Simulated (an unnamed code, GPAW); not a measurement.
# Ballistic transport through pentane-1,5-dithiol between two Al chains, from relaxation to T(E)

How well does pentane-1,5-dithiol between two Al chains conduct once its atoms have relaxed, and how much do cheaper levels lose?

Calculated with GPAW 26.7.0 and the unnamed code; unnamed-code plane waves; relaxation of the junction with the lead ends held, in the first sound run; inputs show where later runs differ.

## Step 1: The structure

The cell holds 31 atoms: 14 Al, 2 S, 10 H and 5 C. Its edges and angles: a = 11.842 Å, b = 12.165 Å, c = 39.615 Å, α = 90.0°, β = 90.0°, γ = 90.0°. Regions: left lead, 7 atoms (7 Al); channel, 17 atoms (2 S, 10 H and 5 C); right lead, 7 atoms (7 Al). Vacuum lies along a and b. The structure is stacked along c, and the current runs across the ab planes.

## Step 2: Relaxing the atoms

Transmission follows bond lengths closely, so the atoms between the held lead ends are relaxed first, from a slightly shaken start that lets symmetry break.

The input, input.yaml:

```yaml
crystal:
  lattice:
    - [11.8419001527, 0.0, 0.0]
    - [0.0, 12.1652905328, 0.0]
    - [0.0, 0.0, 39.6146398081]
  atoms:
    - { symbol: Al, position: [0.5, 0.5, 0.0302918317] }
    - { symbol: Al, position: [0.5, 0.5, 0.090875495] }
    - { symbol: Al, position: [0.5, 0.5, 0.1514591583] }
    - { symbol: Al, position: [0.5, 0.5, 0.2120428216] }
    - { symbol: Al, position: [0.5, 0.5, 0.2726264849] }
    - { symbol: Al, position: [0.4989985527, 0.5006508226, 0.3336699238] }
    - { symbol: Al, position: [0.4975371525, 0.5018930849, 0.3939869659] }
    - { symbol: S, position: [0.5859277654, 0.3401294972, 0.3995600264] }
    - { symbol: H, position: [0.7228869164, 0.4171741404, 0.4366578752] }
    - { symbol: H, position: [0.7237235895, 0.2687823745, 0.4362067109] }
    - { symbol: C, position: [0.6665644184, 0.3414528605, 0.4359592993] }
    - { symbol: C, position: [0.5969493284, 0.3386692596, 0.4677494848] }
    - { symbol: H, position: [0.5430090711, 0.4131612965, 0.4670933362] }
    - { symbol: H, position: [0.5419123423, 0.2642361032, 0.4673190446] }
    - { symbol: H, position: [0.7246718377, 0.4146904671, 0.5004777697] }
    - { symbol: C, position: [0.6689513981, 0.3383283533, 0.4993734735] }
    - { symbol: H, position: [0.7257457778, 0.2697692453, 0.5000137691] }
    - { symbol: H, position: [0.5443474863, 0.2683313219, 0.5328578154] }
    - { symbol: H, position: [0.5377446194, 0.40766868, 0.5315758767] }
    - { symbol: C, position: [0.5991954447, 0.3391428342, 0.5322489281] }
    - { symbol: C, position: [0.6680142604, 0.3368789462, 0.5630548599] }
    - { symbol: H, position: [0.7273743898, 0.2688707473, 0.5635900192] }
    - { symbol: H, position: [0.7257223387, 0.4111963624, 0.5642680882] }
    - { symbol: S, position: [0.5811215319, 0.3393429865, 0.6007629426] }
    - { symbol: Al, position: [0.4998876206, 0.4983920418, 0.6055838872] }
    - { symbol: Al, position: [0.5002873642, 0.4991669857, 0.6668062633] }
    - { symbol: Al, position: [0.5, 0.5, 0.7273735151] }
    - { symbol: Al, position: [0.5, 0.5, 0.7879571784] }
    - { symbol: Al, position: [0.5, 0.5, 0.8485408417] }
    - { symbol: Al, position: [0.5, 0.5, 0.909124505] }
    - { symbol: Al, position: [0.5, 0.5, 0.9697081683] }
kpoints:
  mp_grid: { grid: [1, 1, 2] }
hamiltonian:
  xc: pbe
scf:
  occupations: { method: fermi_dirac, width: 0.1 }
relax:
  f_tol: 0.03
  max_steps: 80
  constraints: [{ sites: [0, 1, 2, 3, 4, 26, 27, 28, 29, 30] }]
```

Command:

```sh
$ dft run input.yaml --threads 4 --pin off --max-ram 8192MiB --backend cpu --events-out ev --progress --plain --runs-dir out
```

Numbers of over 12 decimals in the logs are rounded to 6 here.

Output:

```text
Engine: dft, aarch64-unknown-linux-gnu
Pseudopotentials: kind: paw
Pseudopotential: Al, paw, valence charge 3, recommended cutoff 420 eV (normal), Al.paw
Pseudopotential: S, paw, valence charge 6, recommended cutoff 420 eV (normal), S.paw
Pseudopotential: H, paw, valence charge 1, recommended cutoff 420 eV (normal), H.paw
Pseudopotential: C, paw, valence charge 4, recommended cutoff 420 eV (normal), C.paw
Functional definition: PBE
  parameter kappa = 0.804
  parameter beta = 0.066725
  exchange = pbe_x(kappa = kappa, mu = beta*pi^2/3)
  correlation = pbe_c(beta = beta)
Crystal: 31 atoms, lattice volume = 5706.891 Å³
Basis set: ecut = 420 eV, 111567 PW (Γ), exchange–correlation on 160×180×540 points (8 copies of the dense FFT grid, shifted against one another)
Bands: 73, of which v1, the nominal top of the filled ones, is band 42 counted from 1 (41 counted from 0)
Symmetry: 1 space group operations
Space group: P1 (ITA 1), of the structure as read, at distance tolerance 1.8e-4 Å
k-points: 2
Non-local potential: Al, projectors of the file, l = 0: 2, l = 1: 2, l = 2: 1
Non-local potential: S, projectors of the file, l = 0: 2, l = 1: 2, l = 2: 2
Non-local potential: H, projectors of the file, l = 0: 2, l = 1: 1
Non-local potential: C, projectors of the file, l = 0: 2, l = 1: 2, l = 2: 1
PAW form: soft (Blöchl's): semilocal exchange-correlation on the pseudo side does not see the compensation charge
PAW one-centre angular grid: Al, 110 points (default); XC on 64 Gauss nodes
PAW one-centre angular grid: S, 110 points (default); XC on 64 Gauss nodes
PAW one-centre angular grid: H, 110 points (default); XC on 64 Gauss nodes
PAW one-centre angular grid: C, 110 points (default); XC on 64 Gauss nodes
Initial density: superposition of atomic densities (neutral atoms: chi_scale 0, normalization atom), corrected by the library's trained network
Initial wavefunctions: pseudopotential atomic-orbital guess
Functional: x = pbe(κ = 0.804, μ = 0.219515), c = pbe(β = 0.066725)
SCF iter   1: F=—  HF=-10718.928403 eV  |F-HF|=—  |Δ(HF+E_count)|=         —  Δρ=2.34e-3  dr2=1.39e0  ethr=1.77e-3  ⟨swp⟩=15.0  Hψ=1039  notcnv=0  defer=6
preconditioner: auto → LDOS  [metal: Δε(μ)=0.060 eV  Ē_g=6.078 eV  σ=0.100 eV  W_gap=0.15  n_scr=252 (ndim 8)  ℏωp=4.1 eV  f_vac=0.744  D(μ)=22.73/eV (n_scr^D=66)  β→1.0]
SCF iter   2: F=—  HF=-10718.831051 eV  |F-HF|=—  |Δ(HF+E_count)|=   9.74e-2  Δρ=9.85e-4  dr2=1.30e-1  ethr=1.65e-3  ⟨swp⟩=3.0  Hψ=211  notcnv=0  defer=14
SCF iter   3: F=—  HF=-10718.838244 eV  |F-HF|=—  |Δ(HF+E_count)|=   7.19e-3  Δρ=6.08e-4  dr2=9.81e-2  ethr=1.55e-4  ⟨swp⟩=2.0  Hψ=255  notcnv=0  defer=14
SCF iter   4: F=—  HF=-10718.830570 eV  |F-HF|=—  |Δ(HF+E_count)|=   7.67e-3  Δρ=2.22e-4  dr2=8.86e-3  ethr=1.17e-4  ⟨swp⟩=2.5  Hψ=215  notcnv=0  defer=14
SCF iter   5: F=—  HF=-10718.830242 eV  |F-HF|=—  |Δ(HF+E_count)|=   3.29e-4  Δρ=1.04e-4  dr2=1.89e-3  ethr=1.05e-5  ⟨swp⟩=3.0  Hψ=246  notcnv=0  defer=14
SCF iter   6: F=—  HF=-10718.830232 eV  |F-HF|=—  |Δ(HF+E_count)|=   9.76e-6  Δρ=5.21e-5  dr2=3.79e-4  ethr=2.25e-6  ⟨swp⟩=3.0  Hψ=201  notcnv=0  defer=14
SCF iter   7: F=—  HF=-10718.830207 eV  |F-HF|=—  |Δ(HF+E_count)|=   2.47e-5  Δρ=2.09e-5  dr2=7.08e-5  ethr=4.52e-7  ⟨swp⟩=2.0  Hψ=210  notcnv=0  defer=14
SCF iter   8: F=-10718.830204 eV  HF=-10718.830209 eV  |F-HF|=4.69e-6  |Δ(HF+E_count)|=   1.68e-6  Δρ=8.11e-6  dr2=1.18e-5  ethr=2.68e-8  ⟨swp⟩=5.0  Hψ=463  notcnv=0
SCF 1 converged in 8 iterations: F = -10718.830204 eV  dr2 = 1.18e-5
  greatest PAW one-centre occupation: 0.860 electrons in one spin orbital (limit 2), on the S atom at site 7 (counted from 0), in its partial waves of l = 0
relax step   1: F+E_penalty+E_count = -10718.83020403 eV  Δ(F+E_penalty+E_count) = +0.000e0 eV  max|allowed force component| = 2.207e0 eV/Å  Δτ_max = 0.0000 Å  (8 SCF iters, dr2 threshold 2.25e-5 eV, accepted)
Initial density: handed on by an earlier stage of this run
Initial wavefunctions: those handed on with the density
iter 1 solved again at ethr=9.45e-4 eV; its pass at ethr=3.10e-3 eV (dr2=7.94e-1 eV) is discarded
SCF iter   1: F=—  HF=-10719.642815 eV  |F-HF|=—  |Δ(HF+E_count)|=         —  Δρ=2.12e-3  dr2=7.94e-1  ethr=9.45e-4  ⟨swp⟩=1.0  Hψ=618  notcnv=0  defer=15
preconditioner: auto → LDOS  [metal: Δε(μ)=0.182 eV  Ē_g=6.008 eV  σ=0.100 eV  W_gap=0.37  n_scr=252 (ndim 8)  ℏωp=4.1 eV  f_vac=0.750  D(μ)=20.81/eV (n_scr^D=58)  β→1.0]
SCF iter   2: F=—  HF=-10719.563900 eV  |F-HF|=—  |Δ(HF+E_count)|=   7.89e-2  Δρ=8.72e-4  dr2=7.02e-2  ethr=9.45e-4  ⟨swp⟩=2.5  Hψ=249  notcnv=0  defer=15
SCF iter   3: F=—  HF=-10719.559561 eV  |F-HF|=—  |Δ(HF+E_count)|=   4.34e-3  Δρ=5.53e-4  dr2=3.49e-2  ethr=8.36e-5  ⟨swp⟩=2.0  Hψ=277  notcnv=0  defer=15
SCF iter   4: F=—  HF=-10719.553700 eV  |F-HF|=—  |Δ(HF+E_count)|=   5.86e-3  Δρ=1.84e-4  dr2=6.84e-3  ethr=4.15e-5  ⟨swp⟩=2.0  Hψ=187  notcnv=0  defer=15
SCF iter   5: F=—  HF=-10719.553227 eV  |F-HF|=—  |Δ(HF+E_count)|=   4.73e-4  Δρ=7.35e-5  dr2=7.49e-4  ethr=8.15e-6  ⟨swp⟩=2.0  Hψ=170  notcnv=0  defer=15
SCF iter   6: F=—  HF=-10719.553260 eV  |F-HF|=—  |Δ(HF+E_count)|=   3.23e-5  Δρ=2.89e-5  dr2=1.30e-4  ethr=8.91e-7  ⟨swp⟩=2.0  Hψ=199  notcnv=0  defer=15
SCF iter   7: F=-10719.553277 eV  HF=-10719.553283 eV  |F-HF|=5.77e-6  |Δ(HF+E_count)|=   2.30e-5  Δρ=1.05e-5  dr2=1.63e-5  ethr=1.19e-7  ⟨swp⟩=3.0  Hψ=527  notcnv=0
SCF 2 converged in 7 iterations: F = -10719.553277 eV  dr2 = 1.63e-5
  greatest PAW one-centre occupation: 0.860 electrons in one spin orbital (limit 2), on the S atom at site 23 (counted from 0), in its partial waves of l = 0
relax step   2: F+E_penalty+E_count = -10719.55327676 eV  Δ(F+E_penalty+E_count) = -7.231e-1 eV  max|allowed force component| = 1.279e0 eV/Å  Δτ_max = 0.1932 Å  (7 SCF iters, dr2 threshold 1.00e-4 eV, accepted)
iter 1 solved again at ethr=5.06e-4 eV; its pass at ethr=3.10e-3 eV (dr2=4.25e-1 eV) is discarded
SCF iter   1: F=—  HF=-10719.917480 eV  |F-HF|=—  |Δ(HF+E_count)|=         —  Δρ=1.33e-3  dr2=4.09e-1  ethr=5.06e-4  ⟨swp⟩=1.0  Hψ=606  notcnv=0  defer=13
preconditioner: auto → LDOS  [metal: Δε(μ)=0.212 eV  Ē_g=5.943 eV  σ=0.100 eV  W_gap=0.41  n_scr=252 (ndim 8)  ℏωp=4.1 eV  f_vac=0.750  D(μ)=19.36/eV (n_scr^D=48)  β→1.0]
SCF iter   2: F=—  HF=-10719.884868 eV  |F-HF|=—  |Δ(HF+E_count)|=   3.26e-2  Δρ=5.37e-4  dr2=3.74e-2  ethr=4.87e-4  ⟨swp⟩=3.0  Hψ=220  notcnv=0  defer=13
SCF iter   3: F=—  HF=-10719.884539 eV  |F-HF|=—  |Δ(HF+E_count)|=   3.29e-4  Δρ=2.92e-4  dr2=1.05e-2  ethr=4.45e-5  ⟨swp⟩=2.0  Hψ=278  notcnv=0  defer=13
[...]
relax step  43: F+E_penalty+E_count = -10721.32566430 eV  Δ(F+E_penalty+E_count) = -1.136e-3 eV  max|allowed force component| = 3.268e-2 eV/Å  Δτ_max = 0.0973 Å  (9 SCF iters, accepted)
relax step  44: F+E_penalty+E_count = -10721.32634375 eV  Δ(F+E_penalty+E_count) = -6.795e-4 eV  max|allowed force component| = 5.783e-2 eV/Å  Δτ_max = 0.1428 Å  (9 SCF iters, accepted)
relax step  45: F+E_penalty+E_count = -10721.32717371 eV  Δ(F+E_penalty+E_count) = -8.300e-4 eV  max|allowed force component| = 2.752e-2 eV/Å  Δτ_max = 0.0195 Å  (5 SCF iters, dr2 threshold 3.02e-6 eV, accepted)
relax step  46: F+E_penalty+E_count = -10721.32717398 eV  Δ(F+E_penalty+E_count) = -2.630e-7 eV  max|allowed force component| = 2.756e-2 eV/Å  Δτ_max = 0.0000 Å  (3 SCF iters, accepted)
relax step  47: F+E_penalty+E_count = -10721.32796097 eV  Δ(F+E_penalty+E_count) = -7.870e-4 eV  max|allowed force component| = 1.530e-2 eV/Å  Δτ_max = 0.0629 Å  (8 SCF iters, accepted)
relax step  48: F+E_penalty+E_count = -10721.32865626 eV  Δ(F+E_penalty+E_count) = -6.953e-4 eV  max|allowed force component| = 3.839e-2 eV/Å  Δτ_max = 0.1514 Å  (9 SCF iters, accepted)
relax step  49: F+E_penalty+E_count = -10721.32909275 eV  Δ(F+E_penalty+E_count) = -4.365e-4 eV  max|allowed force component| = 2.243e-2 eV/Å  Δτ_max = 0.0163 Å  (7 SCF iters, accepted)
SCF iter   1: F=—  HF=-10721.340934 eV  |F-HF|=—  |Δ(HF+E_count)|=         —  Δρ=1.50e-3  dr2=6.03e-2  ethr=7.96e-4  ⟨swp⟩=3.0  Hψ=325  notcnv=0  defer=12
preconditioner: auto → LDOS  [metal: Δε(μ)=0.222 eV  Ē_g=6.095 eV  σ=0.100 eV  W_gap=0.50  n_scr=252 (ndim 8)  ℏωp=4.1 eV  f_vac=0.752  D(μ)=16.71/eV (n_scr^D=36)  β→1.0]
SCF iter   2: F=—  HF=-10721.337020 eV  |F-HF|=—  |Δ(HF+E_count)|=   3.91e-3  Δρ=4.85e-4  dr2=2.12e-2  ethr=7.18e-5  ⟨swp⟩=3.0  Hψ=299  notcnv=0  defer=12
SCF iter   3: F=—  HF=-10721.329998 eV  |F-HF|=—  |Δ(HF+E_count)|=   7.02e-3  Δρ=1.87e-4  dr2=2.77e-3  ethr=2.52e-5  ⟨swp⟩=3.0  Hψ=203  notcnv=0  defer=12
SCF iter   4: F=—  HF=-10721.329206 eV  |F-HF|=—  |Δ(HF+E_count)|=   7.93e-4  Δρ=4.55e-5  dr2=2.11e-4  ethr=3.30e-6  ⟨swp⟩=2.0  Hψ=198  notcnv=0  defer=12
SCF iter   5: F=—  HF=-10721.329154 eV  |F-HF|=—  |Δ(HF+E_count)|=   5.19e-5  Δρ=1.16e-5  dr2=8.95e-6  ethr=2.51e-7  ⟨swp⟩=2.0  Hψ=190  notcnv=0  defer=12
SCF iter   6: F=—  HF=-10721.329500 eV  |F-HF|=—  |Δ(HF+E_count)|=   3.47e-4  Δρ=4.37e-6  dr2=1.55e-6  ethr=1.07e-8  ⟨swp⟩=2.0  Hψ=220  notcnv=0  defer=12
SCF iter   7: F=—  HF=-10721.329501 eV  |F-HF|=—  |Δ(HF+E_count)|=   9.83e-7  Δρ=2.07e-6  dr2=4.71e-7  ethr=1.84e-9  ⟨swp⟩=2.0  Hψ=208  notcnv=0  defer=12
SCF iter   8: F=—  HF=-10721.329502 eV  |F-HF|=—  |Δ(HF+E_count)|=   3.62e-7  Δρ=1.06e-6  dr2=1.33e-7  ethr=5.61e-10  ⟨swp⟩=2.0  Hψ=220  notcnv=0  defer=12
SCF iter   9: F=-10721.329502 eV  HF=-10721.329502 eV  |F-HF|=4.25e-9  |Δ(HF+E_count)|=   3.91e-8  Δρ=4.18e-7  dr2=1.86e-8  ethr=1.19e-10  ⟨swp⟩=5.0  Hψ=410  notcnv=0
SCF 50 converged in 9 iterations: F = -10721.329502 eV  dr2 = 1.86e-8
relax step  50: F+E_penalty+E_count = -10721.32950158 eV  Δ(F+E_penalty+E_count) = -4.088e-4 eV  max|allowed force component| = 1.378e-2 eV/Å  Δτ_max = 0.0542 Å  (9 SCF iters, accepted)
SCF converged after 9 iterations
Free energy (F): -10721.329502 eV
Harris-Foulkes:  -10721.329502 eV  (|F-HF|=4.25e-9)
Internal energy: -10720.775319 eV  (E = F + TS)
E sigma→0 (E₀):  -10721.052410 eV
Entropy (-TS):   -0.554183 eV (-17.877 meV/atom)
Fermi energy:    -3.416563 eV
--- Per-component energies (eV) ---
  E_band       = -736.811546
  E_kinetic    = 1070.702037
  E_local      = -10257.798192  (includes V_loc(G=0)·N_el)
  E_nonlocal   = 367.470179
  E_hartree    = 4561.824112
  E_xc         = -1040.106420
  E_vxc        = -937.638265  (∫ρ·V_xc dr)
  E_paw        = -8246.482646  (= ΣΔE_a)
  E_vpaw       = -103.180479  (= ΣTr[D̂ρ^β])
  E_aug_tail   = -0.013720  (compensation charges beyond the density's cutoff)
  E_ewald      = 2823.629331
  E_smearing   = -0.554183  (= −TS)
  E_closure    = -0.000000  (closes the sum)
  Σ components = -10721.329502   (vs F -10721.329502, Δ=0.00e0)
--- Forces (eV/Å), atoms counted from 1 ---
  atom   1  Al    -0.00213229    -0.02614587    -0.00317717
  atom   2  Al     0.00484512     0.06275751    -0.01456760
  atom   3  Al    -0.00150562    -0.02990474    -0.18624431
  atom   4  Al    -0.01539501    -0.17107269    -0.37752772
  atom   5  Al     0.01453926     0.16590888     1.21097731
  atom   6  Al    -0.00011742    -0.00235619    -0.00067703
  atom   7  Al     0.00132609     0.00427715    -0.00016623
  atom   8  S     -0.00376862    -0.00234457     0.00450273
  atom   9  H      0.00165444    -0.00441654     0.00000360
  atom  10  H     -0.00412756    -0.00362954     0.00053462
  atom  11  C      0.00388027     0.00954451    -0.00025918
  atom  12  C     -0.00303208    -0.01377657    -0.00060373
  atom  13  H      0.00560799     0.00333582     0.00028502
  atom  14  H     -0.00184787     0.00575260    -0.00006699
  atom  15  H      0.00225113    -0.00435152    -0.00020147
  atom  16  C      0.00222965     0.01294704    -0.00093182
  atom  17  H     -0.00478036    -0.00428646     0.00006798
  atom  18  H     -0.00170724     0.00524045     0.00068521
  atom  19  H      0.00521086     0.00369113     0.00028434
  atom  20  C     -0.00221194    -0.01098669    -0.00127279
  atom  21  C      0.00412537     0.00941832    -0.00692337
  atom  22  H     -0.00481475    -0.00346501     0.00010580
  atom  23  H      0.00196925    -0.00518810     0.00123618
  atom  24  S     -0.00351837    -0.00399948     0.00337326
  atom  25  Al     0.00123026     0.00399571     0.00023734
  atom  26  Al     0.00032695    -0.00317839     0.00087512
  atom  27  Al     0.01310651     0.16601303    -1.21218939
  atom  28  Al    -0.01479634    -0.17036916     0.37817880
  atom  29  Al    -0.00120133    -0.03023526     0.18573065
  atom  30  Al     0.00449440     0.06274347     0.01454100
  atom  31  Al    -0.00194525    -0.02601876     0.00319546
  max |Σ_I F_I| component: 1.04e-4 eV/Å
--- Relaxed structure (50 steps of the walk, 49 accepted, 0 SCFs on fresh bases) ---
  F+E_penalty+E_count = -10721.32950158 eV   max|allowed force component| = 1.378e-2 eV/Å
  atoms:
    - { symbol: Al, position: [0.5, 0.5, 0.0302918317] }
    - { symbol: Al, position: [0.5, 0.5, 0.090875495] }
    - { symbol: Al, position: [0.5, 0.5, 0.1514591583] }
    - { symbol: Al, position: [0.5, 0.5, 0.212043] }
    - { symbol: Al, position: [0.5, 0.5, 0.272626] }
    - { symbol: Al, position: [0.513270, 0.650633, 0.316129] }
    - { symbol: Al, position: [0.499010, 0.480467, 0.352586] }
    - { symbol: S, position: [0.489138, 0.366905, 0.397148] }
    - { symbol: H, position: [0.435926, 0.520344, 0.433912] }
    - { symbol: H, position: [0.584366, 0.497240, 0.434517] }
    - { symbol: C, position: [0.501560, 0.456783, 0.435179] }
    - { symbol: C, position: [0.488909, 0.388040, 0.467461] }
    - { symbol: H, position: [0.406186, 0.346711, 0.467182] }
    - { symbol: H, position: [0.552915, 0.322373, 0.467406] }
    - { symbol: H, position: [0.436309, 0.522514, 0.499959] }
    - { symbol: C, position: [0.500570, 0.456901, 0.499961] }
    - { symbol: H, position: [0.583210, 0.498711, 0.499958] }
    - { symbol: H, position: [0.552945, 0.322432, 0.532531] }
    - { symbol: H, position: [0.406208, 0.346717, 0.532748] }
    - { symbol: C, position: [0.488914, 0.388074, 0.532468] }
    - { symbol: C, position: [0.501540, 0.456871, 0.564742] }
    - { symbol: H, position: [0.584359, 0.497307, 0.565401] }
    - { symbol: H, position: [0.435920, 0.520453, 0.565987] }
    - { symbol: S, position: [0.489072, 0.367002, 0.602757] }
    - { symbol: Al, position: [0.498689, 0.480492, 0.647346] }
    - { symbol: Al, position: [0.512236, 0.650654, 0.683842] }
    - { symbol: Al, position: [0.5, 0.5, 0.727374] }
    - { symbol: Al, position: [0.5, 0.5, 0.787957] }
    - { symbol: Al, position: [0.5, 0.5, 0.8485408417] }
    - { symbol: Al, position: [0.5, 0.5, 0.909124505] }
    - { symbol: Al, position: [0.5, 0.5, 0.9697081683] }
```

The job ended after 22 min (4 threads of Arm Neoverse N1, shared host; peak memory 5.5 GiB).

Step by step (22 of 50):

| step | energy less that of the first step (eV) | largest force component (eV/Å) |
| --- | --- | --- |
| 1 | 0.0000 | 2.2066 |
| 3 | -1.0528 | 0.4647 |
| 6 | -1.2770 | 0.0732 |
| 8 | -1.3584 | 0.1220 |
| 10 | -1.4581 | 0.2998 |
| 13 | -1.6483 | 0.1442 |
| 15 | -1.7742 | 0.1330 |
| 17 | -1.8701 | 0.1083 |
| 20 | -1.9808 | 0.0927 |
| 22 | -2.0593 | 0.0814 |
| 24 | -2.1375 | 0.0886 |
| 27 | -2.2486 | 0.0751 |
| 29 | -2.3170 | 0.1219 |
| 31 | -2.3749 | 0.2048 |
| 34 | -2.4358 | 0.2859 |
| 36 | -2.4645 | 0.2581 |
| 38 | -2.4836 | 0.0756 |
| 41 | -2.4724 | 0.3539 |
| 43 | -2.4955 | 0.0327 |
| 45 | -2.4970 | 0.0275 |
| 48 | -2.4985 | 0.0384 |
| 50 | -2.4993 | 0.0138 |

Relaxation step 41 was tried and not accepted.

The atoms that moved most (Å):

| atom | dx | dy | dz | length |
| --- | --- | --- | --- | --- |
| H23 | -3.432 | 1.329 | 0.068 | 3.681 |
| H15 | -3.415 | 1.312 | -0.021 | 3.658 |
| H9 | -3.398 | 1.255 | -0.109 | 3.624 |
| H17 | -1.688 | 2.785 | -0.002 | 3.257 |
| H22 | -1.694 | 2.779 | 0.072 | 3.255 |
| H10 | -1.650 | 2.779 | -0.067 | 3.233 |
| C16 | -1.994 | 1.442 | 0.023 | 2.461 |
| C21 | -1.971 | 1.460 | 0.067 | 2.454 |

Numbers from this step:

```yaml
free_energy: -10721.3295 eV
smearing_term_ts: 0.5542 eV
symmetry_operations: 1
```

The relaxation lowered the energy of the cell by 2.50 eV.

(Part 1 of 4 ends here.)

[Logs are printed without paths, hosts, clocks, repeated set-up lines and the standing remarks that a program may print on its own settings, such as how far it seeks lower states.]

[Hosts, paths, dates, database ids (printed as entryN), source tags and the programs' standing remarks are cut or masked in the printed files.]
